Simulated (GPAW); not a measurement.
# zinc-blende (ZnS)₁₋ₓ(ZnSe)ₓ at x = 0.875: the Zn K absorption edge

What does the Zn K edge look like in zinc-blende (ZnS)₁₋ₓ(ZnSe)ₓ at x = 0.875?

Method: X-ray absorption from dipole matrix elements to empty bands, plane-wave PAW PBE, in GPAW 26.7.0.

### Step 1. Set-up

The cell holds 16 atoms: 8 Zn, 7 Se and 1 S. Cell: a = 7.970 Å, b = 7.970 Å, c = 7.970 Å, α = 60.0°, β = 60.0°, γ = 60.0°. 16-atom zinc-blende cell, 7 of 8 S sites taken by Se at random, lattice constants typed for the ends and interpolated (Vegard).

### Step 2. Relaxation

The cell was built by hand, so its atoms are relaxed first: near-edge features follow bond lengths closely.

relax.py reads:

```python
import numpy as np
from ase import Atoms
from ase.parallel import parprint, paropen
from gpaw import GPAW, PW, FermiDirac, Mixer, MixerDif, setup_paths
from ase.optimize import BFGS

atoms = Atoms('ZnSeZnSeZnSeZnSeZnSeZnSZnSeZnSe',
    cell=[[0, 5.63575, 5.63575],
     [5.63575, 0, 5.63575],
     [5.63575, 5.63575, 0]],
    scaled_positions=[[0.000149, 0.994647, 0.003846],
     [0.124338, 0.126809, 0.126665],
     [0.001171, 0.999081, 0.498032],
     [0.125578, 0.124562, 0.624959],
     [0.001439, 0.499319, 0.001198],
     [0.123928, 0.627707, 0.126844],
     [0.999467, 0.501811, 0.502706],
     [0.12123, 0.623607, 0.622796],
     [0.498939, 0.99865, 0.99786],
     [0.628664, 0.123415, 0.124492],
     [0.499977, 0.000025, 0.503283],
     [0.621539, 0.127842, 0.624879],
     [0.499569, 0.498185, 0.002353],
     [0.624478, 0.623937, 0.125273],
     [0.502903, 0.495935, 0.501303],
     [0.625902, 0.62704, 0.622569]],
    pbc=True)
atoms.calc = GPAW(legacy_gpaw=True, mode=PW(400, force_complex_dtype=True), xc='PBE', setups={},
    kpts={'size': (3, 3, 3), 'gamma': True}, occupations=FermiDirac(0.08),
    charge=0, mixer=Mixer(0.1, 5, 50), maxiter=150,
    convergence={'density': 0.0001, 'eigenstates': 1e-6}, txt='relax.txt')
steps = []
opt = BFGS(atoms, logfile='-')
opt.attach(lambda: steps.append([atoms.get_potential_energy(), float(np.linalg.norm(atoms.get_forces(), axis=1).max())]))
done = opt.run(fmax=0.05, steps=30)
out = dict(done=bool(done), steps=steps, frac=atoms.get_scaled_positions().tolist())
import json
with paropen('out.json', 'w') as f:
    json.dump(out, f)
```

Command:

```bash
> OMP_NUM_THREADS=1 mpirun -n 4 gpaw python relax.py
```

Numbers of over 12 decimals in the logs are rounded to 6 here.

Log:

```text
Input parameters:
  convergence: {density: 0.0001,
                eigenstates: 1e-06}
  kpts: {gamma: True,
         size: (3, 3, 3)}
  maxiter: 150
  mixer: {backend: pulay,
          beta: 0.1,
          method: separate,
          nmaxold: 5,
          weight: 50}
  mode: {ecut: 400.0,
         force_complex_dtype: True,
         name: pw}
  occupations: {fixmagmom: False,
                name: fermi-dirac,
[...]
Forces in eV/Ang:
[...]
14 Zn   -0.00156    0.00892    0.00875
 15 Se   -0.01558   -0.02143    0.01394
Step     Time          Energy          fmax
BFGS:    0 02:06:39      -49.003923        0.667223
BFGS:    1 02:07:14      -49.031983        0.528851
BFGS:    2 02:07:57      -49.101414        0.204421
BFGS:    3 02:08:33      -49.104836        0.120744
BFGS:    4 02:09:04      -49.106381        0.097491
BFGS:    5 02:09:34      -49.109013        0.039060
[key lines of the parts left out:]
Converged after 7 iterations.
Dipole moment: (-28.313719, -25.582212, -28.165525) |e|*Ang
Free energy:    -49.109013
Fermi level: 4.61152
```

The job ended after 4.1 min (4 MPI ranks of Arm Neoverse V2, shared host; peak memory 0.38 GiB; 16 min of CPU time).

In 5 steps the energy fell by 105 meV (energies extrapolated to zero smearing) and the largest force to 0.039 eV/Å. Atom 3 (Zn; the text counts from 1, the script from 0) is among those that moved most, by 0.08 Å.

### Step 3. The field without a hole

A plain self-consistent run shows whether there is a gap, which decides the set-up of the core-hole run.

scf.py reads:

```python
import numpy as np
from ase import Atoms
from ase.parallel import parprint, paropen
from gpaw import GPAW, PW, FermiDirac, Mixer, MixerDif, setup_paths
from gpaw.test import gen
setup_paths.insert(0, '.')
gen('Zn', name='nch1s', xcname='PBE', corehole=(1, 0, 0), write_xml=True)
from gpaw.mpi import world
world.barrier()

atoms = Atoms('ZnSeZnSeZnSeZnSeZnSeZnSZnSeZnSe',
    cell=[[0, 5.63575, 5.63575],
     [5.63575, 0, 5.63575],
     [5.63575, 5.63575, 0]],
    scaled_positions=[[0.0003391, 0.9998577, 0.0006669],
     [0.1253698, 0.1249171, 0.1254365],
     [0.9894807, 0.0030235, 0.5037557],
     [0.1249673, 0.1237394, 0.6255899],
     [0.9999034, 0.500891, 0.0000176],
     [0.1256815, 0.6236745, 0.1265173],
     [0.998592, 0.4987778, 0.5020784],
     [0.125846, 0.6251906, 0.6250761],
     [0.5033863, 0.0027678, 0.98947],
     [0.6245025, 0.1229255, 0.1260968],
     [0.5030346, 0.0044298, 0.5038058],
     [0.6253397, 0.1246619, 0.6252668],
     [0.5013075, 0.4981008, 0.0002155],
     [0.6247214, 0.6247165, 0.1258322],
     [0.5033779, 0.4891908, 0.5038795],
     [0.6233889, 0.6257539, 0.6253379]],
    pbc=True)
atoms.calc = calc = GPAW(legacy_gpaw=True, mode=PW(400, force_complex_dtype=True), xc='PBE', setups={0: 'nch1s'},
    kpts={'size': (3, 3, 3), 'gamma': True}, occupations=FermiDirac(0.05),
    charge=0, mixer=Mixer(0.1, 5, 50), maxiter=150,
    convergence={'density': 0.0001, 'eigenstates': 1e-6}, txt='scf.txt')
energy = atoms.get_potential_energy() + calc.get_reference_energy()
ef = calc.get_fermi_level()
out = dict(energy=energy, fermi=ef, forces=atoms.get_forces().tolist())
parprint(f'all-electron energy {energy:.4f} eV, Fermi level {ef:.4f} eV')
ev = np.array([[calc.get_eigenvalues(k, s) for k in range(len(calc.get_ibz_k_points()))] for s in range(calc.get_number_of_spins())])
out['homo'], out['lumo'], out['counts'] = ev[ev < ef].max(), ev[ev > ef].min(), sorted(set((ev < ef).sum((0, 2)).tolist()))
out['filled'] = (ev[:, 0] < ef).sum(1).tolist()
import json
with paropen('out.json', 'w') as f:
    json.dump(out, f)
```

Command:

```bash
> OMP_NUM_THREADS=1 mpirun -n 4 gpaw python scf.py
```

Log:

```text
Input parameters:
  convergence: {density: 0.0001,
                eigenstates: 1e-06}
  kpts: {gamma: True,
         size: (3, 3, 3)}
  maxiter: 150
  mixer: {backend: pulay,
          beta: 0.1,
          method: separate,
          nmaxold: 5,
          weight: 50}
  mode: {ecut: 400.0,
         force_complex_dtype: True,
         name: pw}
  occupations: {fixmagmom: False,
                name: fermi-dirac,
                width: 0.05}
  setups: {0: nch1s}
  xc: PBE

Initialize ...

[... PAW data sets ...]

Reference energy: -864472.958747  # eV

Spin-paired calculation

[... convergence settings ...]
Symmetries present (total): 1
  [... symmetry matrices ...]

27 k-points: 3 x 3 x 3 Monkhorst-Pack grid
14 k-points in the irreducible part of the Brillouin zone
       k-points in crystal coordinates                weights
   0:     0.00000000    0.00000000    0.00000000          1/27
   1:     0.00000000    0.00000000    0.33333333          2/27
   2:     0.00000000    0.33333333   -0.33333333          2/27
   3:     0.00000000    0.33333333    0.00000000          2/27
   4:     0.00000000    0.33333333    0.33333333          2/27
   5:     0.33333333   -0.33333333   -0.33333333          2/27
   6:     0.33333333   -0.33333333    0.00000000          2/27
   7:     0.33333333   -0.33333333    0.33333333          2/27
   8:     0.33333333    0.00000000   -0.33333333          2/27
   9:     0.33333333    0.00000000    0.00000000          2/27
          ...
  13:     0.33333333    0.33333333    0.33333333          2/27

Wave functions: Plane wave expansion
  Cutoff energy: 400.000 eV
  Number of coefficients (min, max): 6423, 6517
  Pulay-stress correction: 0.000000 eV/Ang^3 (de/decut=0.000000)
  Using FFTW library
  Wavefunction extrapolation:
    Improved wavefunction reuse through dual PAW basis

Occupation numbers: Fermi-Dirac:
  width: 0.0500  # eV

Eigensolver
   Davidson(niter=2)

Densities:
  Coarse grid: 40*40*40 grid
  Fine grid: 80*80*80 grid
  Total Charge: 0.000000

Density mixing:
  Method: separate
  Backend: pulay
  Linear mixing parameter: 0.1
  old densities: 5
  Width of damping distribution: 1.1
  Damping of long wavelength oscillations: 50

[... Hamiltonian set-up ...]
Number of atoms: 16
Number of atomic orbitals: 104
Number of bands in calculation: 91
Number of valence electrons: 144
Bands to converge: occupied

... initialized

Initializing position-dependent things.

Density initialized from atomic densities
Creating initial wave functions:
  91 bands from LCAO basis set

                       Zn

              Zn
                Zn        Se
                 Se
                     Zn
                   S
             Zn        Zn
          Se            Se
               Zn Zn
               Se
                 Se

        Se

Atomic positions and initial magnetic moments

Positions:
   0 Zn     5.638707    0.005670    5.636859    ( 0.0000,  0.0000,  0.0000)
   1 Se     1.410930    1.413482    1.410554    ( 0.0000,  0.0000,  0.0000)
   2 Zn     2.856081    8.415507    5.593506    ( 0.0000,  0.0000,  0.0000)
   3 Se     4.223033    4.229953    1.401649    ( 0.0000,  0.0000,  0.0000)
   4 Zn     2.822996    5.635305    8.458102    ( 0.0000,  0.0000,  0.0000)
   5 Se     4.227893    1.421329    4.223183    ( 0.0000,  0.0000,  0.0000)
   6 Zn     5.640575    8.457403    8.438802    ( 0.0000,  0.0000,  0.0000)
[...]
13 Se     4.229905    4.229932    7.041520    ( 0.0000,  0.0000,  0.0000)
  14 Zn     5.596696    5.676651    5.593869    ( 0.0000,  0.0000,  0.0000)
  15 Se     7.050841    7.037512    7.039857    ( 0.0000,  0.0000,  0.0000)

Unit cell:
           periodic     x           y           z      points  spacing
  1. axis:    yes    0.000000    5.635750    5.635750    40     0.1627
  2. axis:    yes    5.635750    0.000000    5.635750    40     0.1627
  3. axis:    yes    5.635750    5.635750    0.000000    40     0.1627

  Lengths:   7.970154   7.970154   7.970154
  Angles:   60.000000  60.000000  60.000000

Effective grid spacing dv^(1/3) = 0.1775

iter:   1   -49.850861
iter:   2   -50.086146   -0.28  -1.22
iter:   3   -49.052191   -1.15  -1.28
iter:   4   -49.175025   -1.64  -1.58
iter:   5   -49.350296   -1.60  -1.70
iter:   6   -49.170203   -2.80  -2.14
iter:   7   -49.115054   -2.17  -2.57
iter:   8   -49.108476c  -3.79  -3.03
iter:   9   -49.108914c  -4.68  -3.36
iter:  10   -49.112012c  -4.22  -3.36
iter:  11   -49.110078c  -5.03  -3.18
iter:  12   -49.108244c  -4.14  -3.25
iter:  13   -49.108274c  -5.03  -3.52
iter:  14   -49.108311c  -5.18  -3.71
iter:  15   -49.108293c  -6.11c -3.80
iter:  16   -49.108336c  -5.64  -3.90
iter:  17   -49.108294c  -5.67  -4.24c
iter:  18   -49.108294c  -7.11c -4.66c

Converged after 18 iterations.

Dipole moment: (-28.313245, -25.584545, -28.166169) |e|*Ang

Energy contributions relative to reference atoms: (reference = -864472.958747)

Kinetic:       +107.802409
Potential:      -91.337773
External:        +0.000000
XC:             -64.972663
Entropy (-ST):   -0.000000
Local:           -0.600267
SIC:             +0.000000
--------------------------
Free energy:    -49.108294
Extrapolated:   -49.108294

Showing only first 2 kpts
 Kpt  Band  Eigenvalues  Occupancy
  0    70      3.88861    2.00000
  0    71      3.88994    2.00000
  0    72      5.22698    0.00001
  0    73      6.41748    0.00000

  1    70      3.64182    2.00000
  1    71      3.64404    2.00000
  1    72      6.43389    0.00000
  1    73      6.65734    0.00000

Fermi level: 4.58615

Gap: 1.337 eV
Transition (v -> c):
  (s=0, k=0, n=71, [0.00, 0.00, 0.00]) -> (s=0, k=0, n=72, [0.00, 0.00, 0.00])
No difference between direct/indirect transitions

Forces in eV/Ang:
  0 Zn    0.00484   -0.00593   -0.02244
  1 Se    0.01333    0.02768   -0.00051
  2 Zn   -0.01084   -0.00349    0.01002
  3 Se   -0.02063    0.00173    0.01249
  4 Zn   -0.02089    0.00330   -0.02747
  5 Se    0.02238   -0.01952    0.01628
  6 Zn    0.03371    0.02476    0.01948
[...]
13 Se    0.01614   -0.00726   -0.00479
 14 Zn   -0.00735    0.00927    0.00739
 15 Se   -0.01208   -0.01477    0.01938
Scalar-relativistic atomic PBE calculation for Zn (Zinc, Z=30)
Core hole in 1s state (1s occupation: 2.0)
600 radial gridpoints.
|------------------------------------------------|
|------------------------------------------------|
[... the atom generator's iteration count ...]

Energy contributions:
-------------------------
Kinetic:    +1823.613160
XC:           -71.504391
Potential:  -3547.729445
-------------------------
Total:      -1795.620676

state      eigenvalue         ekin         rmax
-----------------------------------------------
1s^2.0 :  -349.886846   450.954911        0.033
2s^2.0 :   -42.553114    85.456797        0.189
2p^6.0 :   -36.898923    83.258415        0.152
3s^2.0 :    -4.747216    18.925213        0.588
3p^6.0 :    -3.065290    16.692437        0.592
3d^10.0:    -0.372700    11.038803        0.566
4s^2.0 :    -0.219651     1.423087        2.092
4p^0.0 :    -0.041035     0.518678        3.084
-----------------------------------------------
(units: Bohr and Hartree)

Generating PAW setup
Kinetic energy of the core from tauc = 1727.898395
Cutoffs:
rc(s)=2.430
rc(p)=2.400
rc(d)=2.230
rc(vbar)=2.260
rc(comp)=2.200
rc(nct)=2.430

Kinetic energy of the core states: 1710.378955
Charge: 0.0
Core electrons: 18.0
Valence electrons: 12.0
Pseudo-core charge: 0.104275
Shape function alpha=2.066
Pseudo-electron charge 3.892839
state    eigenvalue         norm
--------------------------------
4s(2) :    -0.219651     1.125459
*s    :     0.780349
4p(0) :    -0.041035     1.007410
*p    :     0.958965
3d(10):    -0.372700     0.153765
*d    :     0.627300
--------------------------------

Diagonalizing with gridspacing h=0.050

state   all-electron     PAW
-------------------------------
4s:      -0.219651    -0.219820
4p:      -0.041035    -0.041071
3d:      -0.372700    -0.373322
*f:                    0.071886
-------------------------------
all-electron energy -864522.0670 eV, Fermi level 4.5861 eV
```

Run time: 85 s. Hardware: 4 MPI ranks; peak memory 0.38 GiB; 5.7 min of CPU time.

The mesh shows a gap of 1.34 eV. The excited electron is kept all the same, so that all members of the series, with or without a gap, are treated alike.

### Step 4. Reference energy of the cell

The photon energy needs a difference of total energies, so the cell and mesh of the coming hole run are first run without a hole.

Changes to scf.py since step 3:

```diff
@@ -32,3 +32,3 @@
 atoms.calc = calc = GPAW(legacy_gpaw=True, mode=PW(400, force_complex_dtype=True), xc='PBE', setups={0: 'nch1s'},
-    kpts={'size': (3, 3, 3), 'gamma': True}, occupations=FermiDirac(0.05),
+    kpts={'size': (3, 3, 3), 'gamma': True}, occupations=FermiDirac(0.02),
     charge=0, mixer=Mixer(0.1, 5, 50), maxiter=150,
```

Log:

```text
Input parameters:
  convergence: {density: 0.0001,
                eigenstates: 1e-06}
  kpts: {gamma: True,
         size: (3, 3, 3)}
  maxiter: 150
  mixer: {backend: pulay,
          beta: 0.1,
          method: separate,
          nmaxold: 5,
          weight: 50}
  mode: {ecut: 400.0,
         force_complex_dtype: True,
         name: pw}
  occupations: {fixmagmom: False,
                name: fermi-dirac,
[...]
*s    :     0.780349
4p(0) :    -0.041035     1.007410
*p    :     0.958965
3d(10):    -0.372700     0.153765
*d    :     0.627300
--------------------------------

Diagonalizing with gridspacing h=0.050

state   all-electron     PAW
-------------------------------
4s:      -0.219651    -0.219820
4p:      -0.041035    -0.041071
3d:      -0.372700    -0.373322
*f:                    0.071886
-------------------------------
all-electron energy -864522.0670 eV, Fermi level 4.3706 eV
[key lines of the parts left out:]
Converged after 18 iterations.
Dipole moment: (-28.313245, -25.584545, -28.166169) |e|*Ang
Free energy:    -49.108294
Fermi level: 4.37064
```

Elapsed: 85 s, on 4 MPI ranks; peak memory 0.38 GiB; 5.7 min of CPU time.

Reference energy: -864522.067 eV with the cores included.

(Continued in part 2 of 3.)

[Banner, clock and machine lines of the logs are left out without a mark of their own.]

[Logs are printed without paths, hosts, clocks, repeated set-up lines and the standing remarks that a program may print on its own settings, such as how far it seeks lower states.]

[Hosts, paths, dates, database ids (printed as entryN), source tags and the programs' standing remarks are cut or masked in the printed files.]

[Lists of maxima count a maximum above −3 eV only where it reaches 4 % of the highest in the window and stands out from its surroundings by 2 % of it (1.5 % where it reaches 55 %); shoulders and weaker maxima are passed over, and of the rest the first, up to two pre-edge ones and the few strongest are named.]
